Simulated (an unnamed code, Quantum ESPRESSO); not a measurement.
# Charging K(110), 5 layers, part 4 of 5

How does the Fermi level of K(110), 5 layers move as charge is added against a counter-electrode?

Quantum ESPRESSO 7.5; plane-wave DFT, PBE, GBRV ultrasoft pseudopotentials; geometry by the unnamed code with PAW datasets.

So far. Step 8 (Ground state: charge 0.116 e): The electrode's potential over the Fermi level goes from 3.750 to 5.430 eV, the far face's from 2.359 to 2.342 eV. Step 8 (Ground state: charge 0.116 e): Gauss's law asks for a slope of 180.95 q/A = 1.085 eV/Å in the gap; the run gives 1.088.

## (10) Ground state: constant Fermi level -3.0 eV

GC-SCF turns the question round: the Fermi level is set (gcscf_mu, against the electrode) and the charge is found.

Input file mu0.in:

```
&control
  prefix = 'mu0'
  outdir = './out'
  pseudo_dir = './pseudo'
  calculation = 'scf'
  tprnfor = .true.
/
&system
  ibrav = 0
  nat = 5
  ntyp = 1
  ecutwfc = 40
  ecutrho = 200
  occupations = 'smearing'
  smearing = 'mv'
  degauss = 0.02
  assume_isolated = 'esm'
  esm_bc = 'bc3'
  lgcscf = .true.
  gcscf_mu = -3.0
  gcscf_conv_thr = 0.001
/
&electrons
  conv_thr = 1e-09
  mixing_beta = 0.2
  electron_maxstep = 160
  mixing_mode = 'TF'
  diagonalization = 'rmm-davidson'
  diago_rmm_conv = .false.
  diago_full_acc = .true.
/
ATOMIC_SPECIES
  K   39.0983  k_pbe_v1.4.uspp.F.UPF
CELL_PARAMETERS angstrom
  3.69816846560000 -2.61500000000000 0.00000000000000
  3.69816846560000 2.61500000000000 0.00000000000000
  0.00000000000000 0.00000000000000 29.79267386240000
ATOMIC_POSITIONS crystal
  K   0.000000000000 0.000000000000 -0.164347012120
  K   0.500000000000 0.500000000000 -0.040216882520
  K   0.000000000000 0.000000000000 0.083913246980
  K   0.500000000000 0.500000000000 0.208043376480
  K   0.000000000000 0.000000000000 0.332173506080
K_POINTS automatic
  6 6 1 0 0 0
```

Command:

```bash
$ OMP_NUM_THREADS=1 mpirun -n 4 pw.x -nk 2 -in mu0.in > mu0.out
```

The program printed:

```text
[banner, memory and clock lines left out]
Program PWSCF v.7.5 starts
[citation notice left out]

[...]
Message from routine iosys:
[...]
Message from routine setup:
[...]
bravais-lattice index     =            0
     lattice parameter (alat)  =       8.5592  a.u.
     unit-cell volume          =    3888.6107 (a.u.)^3
     number of atoms/cell      =            5
     number of atomic types    =            1
     number of electrons       =        45.00
     number of Kohn-Sham states=           28
     kinetic-energy cutoff     =      40.0000  Ry
     charge density cutoff     =     200.0000  Ry
     scf convergence threshold =      1.0E-09
     mixing beta               =       0.2000
     number of iterations used =            8  TF        mixing
     Exchange-correlation=  SLA  PW   PBX  PBC
                           (   1   4   3   4   0   0   0)

     Effective Screening Medium Method
     Boundary Conditions: Vacuum-Slab-Metal
     total charge in unit cell        =   0.0000
     grid points for fit at edges     =        4

     >>>>> Grand-Canonical SCF is activated <<<<<
     Initial Total Charge  =     0.000000 e
     Target Fermi Energy   =    -3.000000 eV
     Thr. of Fermi Energy  =     0.001000 eV
     Wave-shift of Kerker  =     0.400000 bohr^-1
     Wave-shift of Hartree =     1.500000 bohr^-1
     Mixing Rate of Fermi  =     0.050000

[...]
PseudoPot. # 1 for K  read from file:
     ./pseudo/k_pbe_v1.4.uspp.F.UPF
     Pseudo is Ultrasoft + core correction, Zval =  9.0
     Generated by new atomic code, or converted to UPF format
     Using radial grid of  841 points,  6 beta functions with:
                l(1) =   0
                l(2) =   0
                l(3) =   1
                l(4) =   1
                l(5) =   2
                l(6) =   2
     Q(r) pseudized with  6 coefficients,  rinner =    1.500   1.500   1.500
                                                       1.500   1.500

     atomic species   valence    mass     pseudopotential
     K                 9.00    39.09830     K ( 1.00)

      4 Sym. Ops. (no inversion) found

[...]
number of k points=    13  Marzari-Vanderbilt smearing, width (Ry)=  0.0200
[...]
Dense  grid:   185817 G-vectors     FFT dimensions: (  40,  40, 256)

     Smooth grid:   132805 G-vectors     FFT dimensions: (  36,  36, 240)

     Initial potential from superposition of free atoms

     starting charge      42.4829, renormalised to      45.0000

     negative rho (up, down):  1.650E-04 0.000E+00
     Starting wfcs are   40 randomized atomic wfcs

     Self-consistent Calculation

     iteration #  1     ecut=    40.00 Ry     beta= 0.20
     Davidson diagonalization with overlap
     ethr =  1.00E-05,  avg # of iterations =108.7

     negative rho (up, down):  3.310E-04 0.000E+00

     total energy              =    -285.25625501 Ry
     estimated scf accuracy    <       0.43692798 Ry

     total charge of GC-SCF    =       0.01229791 e
     the Fermi energy          =      -1.26356293 eV
                        (error :       1.73643707 eV)

     iteration #  2     ecut=    40.00 Ry     beta= 0.20
[...]
negative rho (up, down):  1.397E-03 0.000E+00

[...]
total energy              =    -284.66101920 Ry
     estimated scf accuracy    <       0.26935057 Ry

     total charge of GC-SCF    =       0.02494671 e
     the Fermi energy          =      -2.47008852 eV
                        (error :       0.52991148 eV)

     iteration #  3     ecut=    40.00 Ry     beta= 0.20
     RMM-DIIS diagonalization
     c_bands:  4 eigenvalues not converged
     c_bands:  4 eigenvalues not converged
     c_bands:  4 eigenvalues not converged
     c_bands:  6 eigenvalues not converged
     c_bands:  4 eigenvalues not converged
     c_bands:  5 eigenvalues not converged
     c_bands:  4 eigenvalues not converged
[...]
negative rho (up, down):  1.747E-03 0.000E+00

[...]
total energy              =    -284.86780423 Ry
     estimated scf accuracy    <       0.07889140 Ry

     total charge of GC-SCF    =       0.03224345 e
     the Fermi energy          =      -0.80560101 eV
                        (error :       2.19439899 eV)

     iteration #  4     ecut=    40.00 Ry     beta= 0.20
     RMM-DIIS diagonalization
     c_bands:  2 eigenvalues not converged
     c_bands:  3 eigenvalues not converged
     c_bands:  2 eigenvalues not converged
     c_bands:  2 eigenvalues not converged
     c_bands:  1 eigenvalues not converged
[...]
negative rho (up, down):  1.517E-03 0.000E+00

[...]
total energy              =    -284.91103405 Ry
     estimated scf accuracy    <       0.03202300 Ry

     total charge of GC-SCF    =       0.03196952 e
     the Fermi energy          =      -2.59614144 eV
                        (error :       0.40385856 eV)

     iteration #  5     ecut=    40.00 Ry     beta= 0.20
[...]
negative rho (up, down):  9.420E-04 0.000E+00

[...]
total energy              =    -284.88655425 Ry
     estimated scf accuracy    <       0.01884669 Ry

     total charge of GC-SCF    =       0.03050171 e
     the Fermi energy          =      -2.97169330 eV
                        (error :       0.02830670 eV)

     iteration #  6     ecut=    40.00 Ry     beta= 0.20
     RMM-DIIS diagonalization
     c_bands:  3 eigenvalues not converged
     c_bands:  2 eigenvalues not converged
     c_bands:  4 eigenvalues not converged
     c_bands:  4 eigenvalues not converged
     c_bands:  3 eigenvalues not converged
     c_bands:  4 eigenvalues not converged
     c_bands:  5 eigenvalues not converged
[...]
negative rho (up, down):  1.157E-03 0.000E+00

[...]
total energy              =    -285.00994971 Ry
     estimated scf accuracy    <       0.04570296 Ry

     total charge of GC-SCF    =       0.02814754 e
     the Fermi energy          =      -4.09945223 eV
                        (error :       1.09945223 eV)

[...]
iteration # 28     ecut=    40.00 Ry     beta= 0.20
     RMM-DIIS diagonalization
     c_bands:  1 eigenvalues not converged
[...]
negative rho (up, down):  1.970E-06 0.000E+00

[...]
total energy              =    -284.92649563 Ry
     estimated scf accuracy    <          6.1E-09 Ry

     total charge of GC-SCF    =       0.02893362 e
     the Fermi energy          =      -3.00018928 eV
                        (error :       0.00018928 eV)

     iteration # 29     ecut=    40.00 Ry     beta= 0.20
     RMM-DIIS diagonalization
     c_bands:  1 eigenvalues not converged
     c_bands:  1 eigenvalues not converged
     c_bands:  1 eigenvalues not converged
[...]
negative rho (up, down):  1.597E-06 0.000E+00

[...]
total energy              =    -284.92648144 Ry
     estimated scf accuracy    <          2.9E-09 Ry

     total charge of GC-SCF    =       0.02893363 e
     the Fermi energy          =      -3.00009541 eV
                        (error :       0.00009541 eV)

     iteration # 30     ecut=    40.00 Ry     beta= 0.20
[...]
c_bands:  1 eigenvalues not converged
     c_bands:  1 eigenvalues not converged
[...]
negative rho (up, down):  1.499E-06 0.000E+00

[...]
total energy              =    -284.92647681 Ry
     estimated scf accuracy    <          1.2E-09 Ry

     total charge of GC-SCF    =       0.02892996 e
     the Fermi energy          =      -3.00023965 eV
                        (error :       0.00023965 eV)

     iteration # 31     ecut=    40.00 Ry     beta= 0.20
     RMM-DIIS diagonalization
     c_bands:  1 eigenvalues not converged
     c_bands:  2 eigenvalues not converged
[...]
negative rho (up, down):  4.899E-06 0.000E+00

[...]
End of self-consistent calculation

          k = 0.0000 0.0000 0.0000 ( 16627 PWs)   bands (ev):

   -35.3770 -35.3592 -35.1580 -35.1577 -35.1404 -18.8680 -18.8514 -18.8182
   -18.8130 -18.8004 -18.7952 -18.6528 -18.6324 -18.6181 -18.6144 -18.6020
   -18.6014 -18.5986 -18.5930 -18.5836  -5.1423  -4.8868  -4.4453  -3.8557
    -3.1714  -2.3360  -1.8204  -1.1610

          k = 0.1021 0.1443 0.0000 ( 16643 PWs)   bands (ev):

   -35.3765 -35.3586 -35.1574 -35.1571 -35.1398 -18.8664 -18.8497 -18.8294
   -18.8158 -18.8117 -18.7980 -18.6494 -18.6346 -18.6253 -18.6243 -18.6076
   -18.6067 -18.6002 -18.5981 -18.5879  -4.8808  -4.6296  -4.1940  -3.6104
    -2.9314  -2.1844  -1.6268  -1.0073

[...]
the Fermi energy is    -3.0002 ev

!    total energy              =    -284.92650424 Ry
     estimated scf accuracy    <          9.7E-10 Ry

!    total charge of GC-SCF    =       0.02888350 e
     smearing contrib. (-TS)   =      -0.00319456 Ry
     internal energy E=F+TS    =    -284.92330968 Ry

     The total energy is F=E-TS. E is the sum of the following terms:
     one-electron contribution =  -13225.76413510 Ry
     hartree contribution      =    6606.63083648 Ry
     xc contribution           =     -44.80646876 Ry
     ewald contribution        =    6379.02282640 Ry
     pot.stat. contrib. (-muN) =      -0.00636869 Ry

     convergence has been achieved in  31 iterations

     negative rho (up, down):  4.899E-06 0.000E+00

     Forces acting on atoms (cartesian axes, Ry/au):

     atom    1 type  1   force =     0.00000000    0.00000000   -0.00030188
     atom    2 type  1   force =     0.00000000    0.00000000   -0.00041457
     atom    3 type  1   force =     0.00000000    0.00000000   -0.00017947
     atom    4 type  1   force =     0.00000000    0.00000000    0.00026423
     atom    5 type  1   force =     0.00000000    0.00000000   -0.00002070

     Total force =     0.000605     Total SCF correction =     0.000210
     SCF correction compared to forces is large: reduce conv_thr to get better values

[...]
```

Numbers from this step:

```
Fermi energy                                                   : -3.000 eV
charge found by GC-SCF                                         : 0.02888 e
slope of the potential below                                   : -0.005272 eV/Å
vacuum line at the lower end of the cell, over the Fermi level : 2.379 eV
slope of the potential above                                   : 0.2800 eV/Å
vacuum line at the upper end of the cell, over the Fermi level : 3.003 eV
```

Electrostatic potential energy of an electron; zero at the Fermi level. Table of potential energy, planar mean by z:

| z (Å) | potential energy, planar mean (eV) |
| --- | --- |
| -14 | 2.38 |
| -13 | 2.37 |
| -12 | 2.37 |
| -11 | 2.37 |
| -10 | 2.36 |
| -9 | 2.34 |
| -8 | 2.25 |
| -7 | 1.90 |
| -6 | 0.486 |
| -5 | -7.66 |
| -4 | 0.127 |
| -3 | 1.78 |
| -2 | -0.408 |
| -1 | -6.80 |
| 0 | 1.10 |
| 1 | 1.60 |
| 2 | -3.16 |
| 3 | -3.21 |
| 4 | 1.60 |
| 5 | 1.09 |
| 6 | -6.80 |
| 7 | -0.394 |
| 8 | 1.79 |
| 9 | 0.131 |
| 10 | -7.69 |
| 11 | 0.437 |
| 12 | 1.90 |
| 13 | 2.44 |
| 14 | 2.75 |

Gauss's law asks for a slope of 180.95 q/A = 0.270 eV/Å in the gap; the run gives 0.280.

## (11) Self-consistent run: constant Fermi level -5.5 eV

mu1.in is the input of step 10 with these lines changed:

```diff
@@ -1,3 +1,3 @@
 &control
-  prefix = 'mu0'
+  prefix = 'mu1'
   outdir = './out'
@@ -19,3 +19,3 @@
   lgcscf = .true.
-  gcscf_mu = -3.0
+  gcscf_mu = -5.5
   gcscf_conv_thr = 0.001
```

Command:

```bash
$ OMP_NUM_THREADS=1 mpirun -n 4 pw.x -nk 2 -in mu1.in > mu1.out
```

The program printed:

```text
[banner, memory and clock lines left out]
Program PWSCF v.7.5 starts

          URL

     Message from routine iosys:
     eigenvalues have to be converged: diago_rmm_conv=.TRUE.
     Message from routine setup:
     using ibrav=0 with symmetry is DISCOURAGED, use correct ibrav instead

     bravais-lattice index     =            0
     lattice parameter (alat)  =       8.5592  a.u.
     unit-cell volume          =    3888.6107 (a.u.)^3
     number of atoms/cell      =            5
     number of atomic types    =            1
     number of electrons       =        45.00
     number of Kohn-Sham states=           28
     kinetic-energy cutoff     =      40.0000  Ry
     charge density cutoff     =     200.0000  Ry
     scf convergence threshold =      1.0E-09
     mixing beta               =       0.2000
     number of iterations used =            8  TF        mixing
     Exchange-correlation=  SLA  PW   PBX  PBC
                           (   1   4   3   4   0   0   0)

     Effective Screening Medium Method
     Boundary Conditions: Vacuum-Slab-Metal
     total charge in unit cell        =   0.0000
     grid points for fit at edges     =        4

     >>>>> Grand-Canonical SCF is activated <<<<<
     Initial Total Charge  =     0.000000 e
     Target Fermi Energy   =    -5.500000 eV
     Thr. of Fermi Energy  =     0.001000 eV
     Wave-shift of Kerker  =     0.400000 bohr^-1
     Wave-shift of Hartree =     1.500000 bohr^-1
     Mixing Rate of Fermi  =     0.050000

     celldm(1)=   8.559161  celldm(2)=   0.000000  celldm(3)=   0.000000
     celldm(4)=   0.000000  celldm(5)=   0.000000  celldm(6)=   0.000000

     crystal axes: (cart. coord. in units of alat)
               a(1) = (   0.816497  -0.577350   0.000000 )
               a(2) = (   0.816497   0.577350   0.000000 )
               a(3) = (   0.000000   0.000000   6.577747 )

     reciprocal axes: (cart. coord. in units 2 pi/alat)
               b(1) = (  0.612372 -0.866025  0.000000 )
               b(2) = (  0.612372  0.866025 -0.000000 )
               b(3) = ( -0.000000  0.000000  0.152028 )

     PseudoPot. # 1 for K  read from file:
     ./pseudo/k_pbe_v1.4.uspp.F.UPF
     Pseudo is Ultrasoft + core correction, Zval =  9.0
     Generated by new atomic code, or converted to UPF format
     Using radial grid of  841 points,  6 beta functions with:
                l(1) =   0
                l(2) =   0
                l(3) =   1
                l(4) =   1
                l(5) =   2
                l(6) =   2
     Q(r) pseudized with  6 coefficients,  rinner =    1.500   1.500   1.500
                                                       1.500   1.500

     atomic species   valence    mass     pseudopotential
     K                 9.00    39.09830     K ( 1.00)

      4 Sym. Ops. (no inversion) found

   Cartesian axes

[...]
(error :       4.11143707 eV)

     iteration #  2     ecut=    40.00 Ry     beta= 0.20
     Davidson diagonalization with overlap
     ethr =  1.00E-05,  avg # of iterations =104.5

     negative rho (up, down):  1.451E-03 0.000E+00

     total energy              =    -284.57202349 Ry
     estimated scf accuracy    <       0.27072405 Ry

     total charge of GC-SCF    =       0.04982831 e
     the Fermi energy          =      -3.79090487 eV
                        (error :       1.70909513 eV)

     iteration #  3     ecut=    40.00 Ry     beta= 0.20
     RMM-DIIS diagonalization
     c_bands:  5 eigenvalues not converged
     c_bands:  5 eigenvalues not converged
     c_bands:  7 eigenvalues not converged
     c_bands:  7 eigenvalues not converged
     c_bands:  6 eigenvalues not converged
     c_bands:  6 eigenvalues not converged
     c_bands:  7 eigenvalues not converged
     ethr =  1.00E-05,  avg # of iterations = 28.3

     negative rho (up, down):  1.770E-03 0.000E+00

     total energy              =    -285.13702548 Ry
     estimated scf accuracy    <       0.09180951 Ry

     total charge of GC-SCF    =       0.07019224 e
     the Fermi energy          =      -1.74737692 eV
                        (error :       3.75262308 eV)

     iteration #  4     ecut=    40.00 Ry     beta= 0.20
     RMM-DIIS diagonalization
     c_bands:  3 eigenvalues not converged
     c_bands:  4 eigenvalues not converged
     c_bands:  4 eigenvalues not converged
     c_bands:  4 eigenvalues not converged
     c_bands:  5 eigenvalues not converged
     c_bands:  3 eigenvalues not converged
     c_bands:  4 eigenvalues not converged
     ethr =  1.00E-05,  avg # of iterations = 26.2

     negative rho (up, down):  1.614E-03 0.000E+00

     total energy              =    -284.99259736 Ry
     estimated scf accuracy    <       0.04959146 Ry

     total charge of GC-SCF    =       0.07425014 e
     the Fermi energy          =      -3.93057733 eV
                        (error :       1.56942267 eV)

     iteration #  5     ecut=    40.00 Ry     beta= 0.20
     Davidson diagonalization with overlap
     ethr =  1.00E-05,  avg # of iterations =102.2

     negative rho (up, down):  1.240E-03 0.000E+00

     total energy              =    -284.97108427 Ry
     estimated scf accuracy    <       0.02948482 Ry

     total charge of GC-SCF    =       0.07082556 e
     the Fermi energy          =      -4.64058921 eV
                        (error :       0.85941079 eV)

     iteration #  6     ecut=    40.00 Ry     beta= 0.20
     RMM-DIIS diagonalization
     c_bands:  1 eigenvalues not converged
     c_bands:  2 eigenvalues not converged
     c_bands:  1 eigenvalues not converged
     c_bands:  3 eigenvalues not converged
     ethr =  1.00E-05,  avg # of iterations = 19.7

     negative rho (up, down):  6.407E-04 0.000E+00

     total energy              =    -284.72551849 Ry
     estimated scf accuracy    <       0.01941866 Ry

     total charge of GC-SCF    =       0.08195879 e
     the Fermi energy          =      -4.03352700 eV
                        (error :       1.46647300 eV)

     iteration #  7     ecut=    40.00 Ry     beta= 0.20
     RMM-DIIS diagonalization
     c_bands:  2 eigenvalues not converged
[MPI's abort notice left out]

"abort". This may have caused other processes in the application to be
terminated by signals sent by prterun (as reported here).
```

Residual by cycle:

cycle, log10 residual and a bar from the least value:
```
        1       -0.4 ##############################
        2       -0.6 #########################
        3       -1.0 ###############
        4       -1.3 #########
        5       -1.5 ####
        6       -1.7
```

The run ended with an error.

After 6 cycles the residual stands at 0.019.

(Continued in part 5 of 5.)

[Logs are printed without paths, hosts, clocks, repeated set-up lines and the standing remarks that a program may print on its own settings, such as how far it seeks lower states.]

[Hosts, paths, dates, database ids (printed as entryN), source tags and the programs' standing remarks are cut or masked in the printed files.]

[Maps of the electrostatic potential energy from the unnamed code leave out the sawtooth potential of an applied field or a dipole correction, so their vacuum need not be flat; planar profiles and work functions include it.]
